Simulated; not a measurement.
## MoSi2As4 bilayer (AB) in a perpendicular field

Aim: how the MoSi2As4 bilayer (AB) screens a field along its normal, and what the field does to its bands. A positive field points along +c.

Program: an electronic-structure code. Level of theory: plane-wave DFT, PBE-D3(BJ), built-in PAW, in the first sound run; inputs show where later runs differ. Results are calculated unless marked as measured.

## 1. Starting point

The cell holds 14 atoms: 8 As, 4 Si and 2 Mo. Its edges and angles: a = 3.630 Å, b = 3.630 Å, c = 72.621 Å, α = 90.0°, β = 90.0°, γ = 120.0°. Regions: layer 1: MoSi2As4, 7 atoms (4 As, 2 Si and 1 Mo); layer 2: MoSi2As4, 7 atoms (4 As, 2 Si and 1 Mo). Vacuum lies along c.

## 2. Relaxation

The starting cell is a guess, so the in-plane lattice and the atoms are relaxed first, with the slab cut off from its images along the normal.

Input file input.yaml:

```yaml
crystal:
  lattice:
    - [3.63, 0.0, 0.0]
    - [-1.815, 3.1436722157, 0.0]
    - [0.0, 0.0, 72.6205228888]
  atoms:
    - { symbol: As, position: [0.0, 0.0, 0.3566484923] }
    - { symbol: Si, position: [0.3333333333, 0.6666666667, 0.3671409963] }
    - { symbol: As, position: [0.3333333333, 0.6666666667, 0.3978485692] }
    - { symbol: Mo, position: [0.0, 0.0, 0.4179965871] }
    - { symbol: As, position: [0.3333333333, 0.6666666667, 0.438144605] }
    - { symbol: Si, position: [0.3333333333, 0.6666666667, 0.4688521779] }
    - { symbol: As, position: [0.0, 0.0, 0.4793446819] }
    - { symbol: As, position: [0.3333333333, 0.6666666667, 0.5206553181] }
    - { symbol: Si, position: [0.6666666667, 0.3333333333, 0.5311478221] }
    - { symbol: As, position: [0.6666666667, 0.3333333333, 0.561855395] }
    - { symbol: Mo, position: [0.3333333333, 0.6666666667, 0.5820034129] }
    - { symbol: As, position: [0.6666666667, 0.3333333333, 0.6021514308] }
    - { symbol: Si, position: [0.6666666667, 0.3333333333, 0.6328590037] }
    - { symbol: As, position: [0.3333333333, 0.6666666667, 0.6433515077] }
  periodic: [true, true, false]
kpoints:
  mp_grid: { grid: [12, 12, 1] }
hamiltonian:
  xc: pbe
  dispersion: d3bj
scf:
  occupations: { method: fermi_dirac, width: 0.05 }
  convergence: { dr2_threshold: 1.0e-09 }
relax:
  f_tol: 0.004
  max_steps: 90
  cell: {}
output:
  write_potential: true
  write_density: true
  volumetric_format: npy
```

Command:

```
> dft run input.yaml --threads 4 --pin off --max-ram 12288MiB --backend cpu --events-out ev --progress --plain --runs-dir out
```

Numbers of over 12 decimals in the logs are rounded to 6 here.

Output:

```text
Warning: relax.cell: scf.convergence.dr2_threshold = 1e-9 eV is looser than the 1.47383216568e-10 eV advised for a relaxation that steers and ends on the stress (1e-10 eV for each atom of the cell: 14, times the square of relax.cell.stress_2d_tol = 0.05 N/m over 30.8 Å (the atoms' height at the walk's start and 5 Å past either face), 1.622e-2 GPa, over a crystal's default 0.05). What an SCF threshold leaves in a stress goes as its square root, and in the free energy as the threshold itself, and one threshold admits the most on a small cell: [figures from the program's tests cut] Set scf.convergence.dr2_threshold to 1.47383216568e-10 eV or tighter. [rest of the remark cut]
Engine: dft, x86_64-unknown-linux-gnu
Pseudopotentials: kind: paw
Pseudopotential: As, paw, valence charge 15, recommended cutoff 420 eV (normal), As.paw
Pseudopotential: Si, paw, valence charge 4, recommended cutoff 420 eV (normal), Si.paw
Pseudopotential: Mo, paw, valence charge 14, recommended cutoff 420 eV (normal), Mo.paw
Functional definition: PBE
  parameter kappa = 0.804
  parameter beta = 0.066725
  exchange = pbe_x(kappa = kappa, mu = beta*pi^2/3)
  correlation = pbe_c(beta = beta)
Crystal: 14 atoms, lattice volume = 828.711 Å³
Basis set: ecut = 420 eV, 15975 PW (Γ), exchange–correlation on 50×50×972 points (8 copies of the dense FFT grid, shifted against one another)
Bands: 99, of which v1, the nominal top of the filled ones, is band 82 counted from 1 (81 counted from 0)
Symmetry: 6 space group operations
Space group: P3m1 (ITA 156), of the structure as read, at distance tolerance 9.4e-5 Å
k-points: 19 of 144 (time reversal used)
Non-local potential: As, projectors of the file, l = 0: 2, l = 1: 2, l = 2: 3, l = 3: 1
Non-local potential: Si, projectors of the file, l = 0: 2, l = 1: 2, l = 2: 2
Non-local potential: Mo, projectors of the file, l = 0: 3, l = 1: 2, l = 2: 2, l = 3: 1
PAW form: soft (Blöchl's): semilocal exchange-correlation on the pseudo side does not see the compensation charge
PAW one-centre angular grid: As, 590 points (default); XC on 64 Gauss nodes
PAW one-centre angular grid: Si, 110 points (default); XC on 64 Gauss nodes
PAW one-centre angular grid: Mo, 590 points (default); XC on 64 Gauss nodes
Initial density: superposition of atomic densities (neutral atoms: chi_scale 0, normalization atom), corrected by the library's trained network
Initial wavefunctions: pseudopotential atomic-orbital guess
Functional: x = pbe(κ = 0.804, μ = 0.219515), c = pbe(β = 0.066725)
SCF iter   1: F=—  HF=-51308.874139 eV  |F-HF|=—  |Δ(HF+E_count)|=         —  Δρ=6.12e-3  dr2=3.09e0  ethr=1.77e-3  ⟨swp⟩=12.2  Hψ=11156  notcnv=0  defer=38
preconditioner: auto → LDOS  [insulator: Δε(μ)=0.201 eV  Ē_g=8.323 eV  σ=0.050 eV  W_gap=0.76  n_scr=126 (ndim 8)  ℏωp=10.6 eV  f_vac=0.664  D(μ)=0.99/eV (n_scr^D=10)  ε∞_Penn≈2.6  β→1.0]
SCF iter   2: F=—  HF=-51326.842017 eV  |F-HF|=—  |Δ(HF+E_count)|=    1.80e1  Δρ=5.54e-2  dr2=8.18e2  ethr=1.77e-3  ⟨swp⟩=7.2  Hψ=4318  notcnv=0  defer=129  recentre
SCF iter   3: F=—  HF=-51308.748781 eV  |F-HF|=—  |Δ(HF+E_count)|=    1.81e1  Δρ=4.27e-3  dr2=1.74e0  ethr=1.77e-3  ⟨swp⟩=5.8  Hψ=4397  notcnv=0  defer=53
SCF iter   4: F=—  HF=-51308.628351 eV  |F-HF|=—  |Δ(HF+E_count)|=   1.20e-1  Δρ=2.67e-3  dr2=4.66e-1  ethr=1.06e-3  ⟨swp⟩=2.9  Hψ=2892  notcnv=0  defer=97
SCF iter   5: F=—  HF=-51308.592876 eV  |F-HF|=—  |Δ(HF+E_count)|=   3.55e-2  Δρ=8.08e-4  dr2=5.27e-2  ethr=2.84e-4  ⟨swp⟩=3.7  Hψ=3066  notcnv=0  defer=107
SCF iter   6: F=—  HF=-51308.586265 eV  |F-HF|=—  |Δ(HF+E_count)|=   6.61e-3  Δρ=4.92e-4  dr2=2.32e-2  ethr=3.22e-5  ⟨swp⟩=3.1  Hψ=2971  notcnv=0  defer=107
SCF iter   7: F=—  HF=-51308.585034 eV  |F-HF|=—  |Δ(HF+E_count)|=   1.23e-3  Δρ=2.23e-4  dr2=7.03e-3  ethr=1.42e-5  ⟨swp⟩=2.5  Hψ=2452  notcnv=0  defer=107
SCF iter   8: F=—  HF=-51308.584771 eV  |F-HF|=—  |Δ(HF+E_count)|=   2.62e-4  Δρ=1.51e-4  dr2=2.60e-3  ethr=4.29e-6  ⟨swp⟩=2.7  Hψ=2576  notcnv=0  defer=103
SCF iter   9: F=—  HF=-51308.584682 eV  |F-HF|=—  |Δ(HF+E_count)|=   8.94e-5  Δρ=1.01e-4  dr2=1.85e-3  ethr=1.58e-6  ⟨swp⟩=2.5  Hψ=2223  notcnv=0  defer=103
SCF iter  10: F=—  HF=-51308.584621 eV  |F-HF|=—  |Δ(HF+E_count)|=   6.10e-5  Δρ=4.06e-5  dr2=5.02e-5  ethr=1.13e-6  ⟨swp⟩=2.9  Hψ=2268  notcnv=0  defer=103
SCF iter  11: F=—  HF=-51308.584595 eV  |F-HF|=—  |Δ(HF+E_count)|=   2.55e-5  Δρ=1.67e-5  dr2=9.18e-6  ethr=3.06e-8  ⟨swp⟩=3.2  Hψ=2969  notcnv=0  defer=103
SCF iter  12: F=—  HF=-51308.584969 eV  |F-HF|=—  |Δ(HF+E_count)|=   3.74e-4  Δρ=8.65e-6  dr2=3.89e-6  ethr=5.60e-9  ⟨swp⟩=3.0  Hψ=2919  notcnv=0  defer=103
SCF iter  13: F=—  HF=-51308.584973 eV  |F-HF|=—  |Δ(HF+E_count)|=   3.68e-6  Δρ=4.11e-6  dr2=8.92e-7  ethr=2.37e-9  ⟨swp⟩=2.9  Hψ=2725  notcnv=0  defer=103
SCF iter  14: F=—  HF=-51308.584974 eV  |F-HF|=—  |Δ(HF+E_count)|=   8.30e-7  Δρ=1.52e-6  dr2=2.84e-8  ethr=5.44e-10  ⟨swp⟩=2.9  Hψ=2610  notcnv=0  defer=103
SCF iter  15: F=—  HF=-51308.584974 eV  |F-HF|=—  |Δ(HF+E_count)|=   1.28e-7  Δρ=7.78e-7  dr2=1.03e-8  ethr=1.73e-11  ⟨swp⟩=3.3  Hψ=3873  notcnv=0  defer=103
SCF iter  16: F=—  HF=-51308.584974 eV  |F-HF|=—  |Δ(HF+E_count)|=   2.42e-8  Δρ=4.80e-7  dr2=4.47e-9  ethr=6.27e-12  ⟨swp⟩=3.0  Hψ=2895  notcnv=0  defer=103
SCF iter  17: F=-51308.584974 eV  HF=-51308.584974 eV  |F-HF|=5.82e-9  |Δ(HF+E_count)|=   5.00e-9  Δρ=1.66e-7  dr2=2.62e-10  ethr=1.00e-12  ⟨swp⟩=9.8  Hψ=13621  notcnv=0
SCF 1 converged in 17 iterations: F = -51308.584974 eV  dr2 = 2.62e-10
  greatest PAW one-centre occupation: 0.999 electrons in one spin orbital (limit 2), on the As atom at site 9 (counted from 0), in its partial waves of l = 2
relax step   1: F+E_penalty+E_count = -51308.58497387 eV  Δ(F+E_penalty+E_count) = +0.000e0 eV  max|allowed force component| = 3.113e0 eV/Å  Δτ_max = 0.0000 Å  P = +9.804 N/m  Ω = 828.711 Å³  fix = [c, alpha, beta]  reactions: c +0.000 N/m  (17 SCF iters, accepted)
Crystal: 14 atoms, lattice volume = 822.680 Å³
Basis set: ecut = 420 eV, 15855 PW (Γ), exchange–correlation on 50×50×972 points (8 copies of the dense FFT grid, shifted against one another)
Initial density: handed on by an earlier stage of this run
Initial wavefunctions: those handed on with the density
iter 1 solved again at ethr=1.63e-4 eV; its pass at ethr=3.10e-3 eV (dr2=2.67e-1 eV) is discarded
SCF iter   1: F=—  HF=-51310.504826 eV  |F-HF|=—  |Δ(HF+E_count)|=         —  Δρ=5.35e-3  dr2=2.68e-1  ethr=1.63e-4  ⟨swp⟩=4.4  Hψ=10590  notcnv=0  defer=2
[...]
relax step   9: F+E_penalty+E_count = -51311.36234828 eV  Δ(F+E_penalty+E_count) = -5.719e-5 eV  max|allowed force component| = 4.074e-4 eV/Å  Δτ_max = 0.0029 Å  P = -0.006 N/m  Ω = 796.293 Å³  energy of the carried Pulay correction = +1.786e-3 eV  fix = [c, alpha, beta]  reactions: c -0.000 N/m  (10 SCF iters, accepted)
Basis set: ecut = 420 eV, 15381 PW (Γ), exchange–correlation on 48×48×972 points (8 copies of the dense FFT grid, shifted against one another)
Initial wavefunctions: pseudopotential atomic-orbital guess (no wavefunctions were taken with the density)
iter 1 solved again at ethr=2.39e-6 eV; its pass at ethr=3.10e-3 eV (dr2=3.93e-3 eV) is discarded
SCF iter   1: F=—  HF=-51311.360506 eV  |F-HF|=—  |Δ(HF+E_count)|=         —  Δρ=2.25e-5  dr2=7.85e-7  ethr=2.39e-6  ⟨swp⟩=6.5  Hψ=16920  notcnv=0
eigensolver tolerance schedule: the retry pair's looser diagonalisation over-reported the residual by 4997.22 of it (diagonalisation noise at an unbounded share of the residual, at the tolerance the schedule requests for it); recorded, not acted on — ethr = c·dr2/N_el stays at c = 1.0e-1
SCF iter   2: F=—  HF=-51311.360882 eV  |F-HF|=—  |Δ(HF+E_count)|=   3.76e-4  Δρ=1.26e-5  dr2=6.35e-7  ethr=4.79e-10  ⟨swp⟩=5.7  Hψ=6657  notcnv=0
SCF iter   3: F=—  HF=-51311.360882 eV  |F-HF|=—  |Δ(HF+E_count)|=   3.03e-7  Δρ=7.07e-6  dr2=1.58e-6  ethr=3.87e-10  ⟨swp⟩=2.6  Hψ=2336  notcnv=0
SCF iter   4: F=—  HF=-51311.360882 eV  |F-HF|=—  |Δ(HF+E_count)|=   4.87e-8  Δρ=3.49e-6  dr2=2.10e-7  ethr=3.87e-10  ⟨swp⟩=2.8  Hψ=2301  notcnv=0
SCF iter   5: F=—  HF=-51311.360882 eV  |F-HF|=—  |Δ(HF+E_count)|=   1.04e-8  Δρ=1.30e-6  dr2=7.84e-8  ethr=1.28e-10  ⟨swp⟩=2.7  Hψ=2510  notcnv=0
SCF iter   6: F=—  HF=-51311.360882 eV  |F-HF|=—  |Δ(HF+E_count)|=   5.81e-9  Δρ=4.63e-7  dr2=1.04e-9  ethr=4.78e-11  ⟨swp⟩=2.5  Hψ=2375  notcnv=0
SCF iter   7: F=-51311.360882 eV  HF=-51311.360882 eV  |F-HF|=5.56e-9  |Δ(HF+E_count)|=  7.42e-10  Δρ=2.69e-7  dr2=3.51e-10  ethr=1.00e-12  ⟨swp⟩=16.5  Hψ=14731  notcnv=0
SCF 10 converged in 7 iterations: F = -51311.360882 eV  dr2 = 3.51e-10
relax step  10: F+E_penalty+E_count = -51311.36088216 eV  Δ(F+E_penalty+E_count) = +1.466e-3 eV  max|allowed force component| = 4.211e-4 eV/Å  Δτ_max = 0.0000 Å  P = -0.022 N/m  Ω = 796.293 Å³  fix = [c, alpha, beta]  reactions: c -0.000 N/m  stress off target by 2.25e-2 N/m on what of the cell is left free  SCF on the basis re-selected at this cell (its energy is not comparable with the rows above)  (7 SCF iters)
basis re-selected at this cell: Δ(F+E_penalty+E_count) = +1.466e-3 eV, ΔP = -0.017 N/m vs the last step (what re-selecting the basis moved, of the pressure what is left beyond the Pulay correction that the steps carried, after the strain that the cell walked since its last selection, with what the two solves' SCF thresholds leave and, on support functions, any second-order correction that the steps lacked; it is no measure of the basis error at this ecutwfc). The dense FFT grid was sized anew with the basis: this SCF ran on 24×24×486 points, the steps before it on 25×25×486, so part of this shift can come from that change (see relax.cell in the input reference). [rest of the remark cut]
WARN: The output density's exchange-correlation potential varies sharply where the density is thin. Do not read a vacuum level from v_tot or v_xc, or from such a field of the output density. On a cell that repeats whose density bears no net charge and no dipole along the vacuum's axis use v_es (v_loc + v_h of the components); under efield.dipole_correction with no amplitude use v_es + v_field, which holds any externa [...]
SCF converged after 7 iterations
Free energy (F): -51311.360882 eV
Harris-Foulkes:  -51311.360882 eV  (|F-HF|=5.56e-9)
Internal energy: -51311.360809 eV  (E = F + TS)
E sigma→0 (E₀):  -51311.360846 eV
Entropy (-TS):   -0.000073 eV (-0.005 meV/atom)
Fermi energy:    -4.475099 eV
--- Per-component energies (eV) ---
  E_band       = -4626.744960
  E_kinetic    = 1876.696642
  E_local      = -2171162.191992  (includes V_loc(G=0)·N_el)
  E_nonlocal   = -4972.505358
  E_hartree    = 1084679.582951
  E_xc         = -1224.831711
  E_vxc        = -1283.637944  (∫ρ·V_xc dr)
  E_paw        = -23137.040364  (= ΣΔE_a)
  E_vpaw       = 1555.736623  (= ΣTr[D̂ρ^β])
  E_aug_tail   = 0.000153  (compensation charges beyond the density's cutoff)
  E_ewald      = 1062634.394457
  E_disp       = -5.465588  (pairwise vdW)
  E_smearing   = -0.000073  (= −TS)
  E_closure    = -0.000000  (closes the sum)
  Σ components = -51311.360882   (vs F -51311.360882, Δ=0.00e0)
--- Forces (eV/Å), atoms counted from 1 ---
  atom   1  As     0.00000000     0.00000000    -0.00000722
  atom   2  Si     0.00000000    -0.00000000    -0.00008020
  atom   3  As     0.00000000     0.00000000    -0.00031504
  atom   4  Mo     0.00000000     0.00000000     0.00023380
  atom   5  As     0.00000000     0.00000000    -0.00035262
  atom   6  Si     0.00000000     0.00000000    -0.00032205
  atom   7  As     0.00000000     0.00000000    -0.00031231
  atom   8  As     0.00000000     0.00000000     0.00036242
  atom   9  Si    -0.00000000     0.00000000     0.00042096
  atom  10  As     0.00000000     0.00000000     0.00006926
  atom  11  Mo     0.00000000     0.00000000     0.00006261
  atom  12  As     0.00000000     0.00000000     0.00018632
  atom  13  Si     0.00000000    -0.00000000     0.00009037
  atom  14  As    -0.00000000     0.00000000    -0.00003797
  max |Σ_I F_I| component: 1.65e-6 eV/Å
--- 2D stress c σ (N/m, compression-positive) ---
       -0.022459       0.000000       0.000000
        0.000000      -0.022459       0.000000
        0.000000       0.000000      -0.000000
  P = ½ c Tr σ = -0.0225 N/m
--- Band table (eV; the first three rows and the last of 19) ---
  k-point 0: bands = [... 78 lower, -5.2638, -5.2638, -5.2356, -4.7745, -2.1274, -2.1274, -2.0807, -2.0807, ... 13 higher]
  k-point 1: bands = [... 78 lower, -5.4938, -5.4541, -5.1961, -4.8553, -2.4621, -2.4124, -2.3326, -2.1989, ... 13 higher]
  k-point 2: bands = [... 78 lower, -5.8681, -5.6746, -5.3210, -5.1523, -3.0271, -2.9159, -2.8767, -2.5767, ... 13 higher]
  k-point 18: bands = [... 78 lower, -5.8744, -5.8341, -4.9781, -4.9272, -4.1273, -4.0888, -3.8328, -3.7707, ... 13 higher]
  the weakly bound empty levels are not read free of the cell's end (no_gap_told)
--- Relaxed structure (9 steps of the walk, 9 accepted, 1 SCFs on fresh bases) ---
  F+E_penalty+E_count = -51311.36088216 eV   max|allowed force component| = 4.211e-4 eV/Å   (the final SCF, on the basis selected at the relaxed cell)
  cell:  # Å, volume = 796.2926 Å³
    - [3.558290, -5.307609552243537e-18, 0]
    - [-1.779145, 3.081569, 0]
    - [0, 0, 72.6205228888]
  atoms:
    - { symbol: As, position: [6.395774175193891e-17, -7.552537548908436e-19, 0.342018] }
    - { symbol: Si, position: [0.333333, 0.666667, 0.357587] }
    - { symbol: As, position: [0.333333, 0.666667, 0.389832] }
    - { symbol: Mo, position: [5.339575981540631e-17, -7.552537548908445e-19, 0.410499] }
    - { symbol: As, position: [0.333333, 0.666667, 0.431178] }
    - { symbol: Si, position: [0.333333, 0.666667, 0.463380] }
    - { symbol: As, position: [4.288031762180416e-17, -7.55253754890842e-19, 0.478949] }
    - { symbol: As, position: [0.333333, 0.666667, 0.521077] }
    - { symbol: Si, position: [0.666667, 0.333333, 0.536618] }
    - { symbol: As, position: [0.666667, 0.333333, 0.568828] }
    - { symbol: Mo, position: [0.333333, 0.666667, 0.589495] }
    - { symbol: As, position: [0.666667, 0.333333, 0.610161] }
    - { symbol: Si, position: [0.666667, 0.333333, 0.642405] }
    - { symbol: As, position: [0.333333, 0.666667, 0.657974] }
```

It took 8 min on 4 threads of Intel Xeon Platinum 8375C at 2.90GHz (Ice Lake), shared host; peak memory 2.6 GiB.

The steps of the relaxation:

| step | energy less that of the first step (eV) | largest force component (eV/Å) | volume (Å³) |
| --- | --- | --- | --- |
| 1 | 0.0000 | 3.1131 | 828.71 |
| 2 | -1.8668 | 1.4572 | 822.68 |
| 3 | -2.3474 | 0.4369 | 814.34 |
| 4 | -2.5666 | 0.2103 | 809.67 |
| 5 | -2.7089 | 0.1251 | 802.25 |
| 6 | -2.7707 | 0.0874 | 796.37 |
| 7 | -2.7737 | 0.1746 | 798.07 |
| 8 | -2.7773 | 0.0225 | 796.07 |
| 9 | -2.7774 | 0.0004 | 796.29 |
| 10* | -2.7759 | 0.0004 | 796.29 |

Relaxation steps marked * repeat the geometry before them on a plane-wave basis chosen anew for their cell, so energy and pressure can jump there.

The run keeps the 6 symmetry operations that it works with, so distortions that break them were not tested.

```
cell as run  before  after  change
      a (Å)   3.630  3.558  -2.0 %
      b (Å)   3.630  3.558  -2.0 %
```

The atoms that moved most (Å, along periodic axes as changes of fractional coordinates times the final cell, across vacuum about the mean position):

```
atom     dx     dy      dz  length
 As1  0.000  0.000  -1.062   1.062
As14  0.000  0.000   1.062   1.062
 Si2  0.000  0.000  -0.694   0.694
Si13  0.000  0.000   0.693   0.693
 As3  0.000  0.000  -0.582   0.582
As12  0.000  0.000   0.582   0.582
 Mo4  0.000  0.000  -0.544   0.544
Mo11  0.000  0.000   0.544   0.544
```

The lattice constant a goes from 3.630 to 3.558 Å.

(Continued in part 2 of 5.)

[Logs are printed without paths, hosts, clocks, repeated set-up lines and the standing remarks that a program may print on its own settings, such as how far it seeks lower states.]

[Hosts, paths, dates, database ids (printed as entryN), source tags and the programs' standing remarks are cut or masked in the printed files.]

[Maps of the electrostatic potential energy from the program leave out the sawtooth potential of an applied field or a dipole correction, so their vacuum need not be flat; planar profiles and work functions include it.]
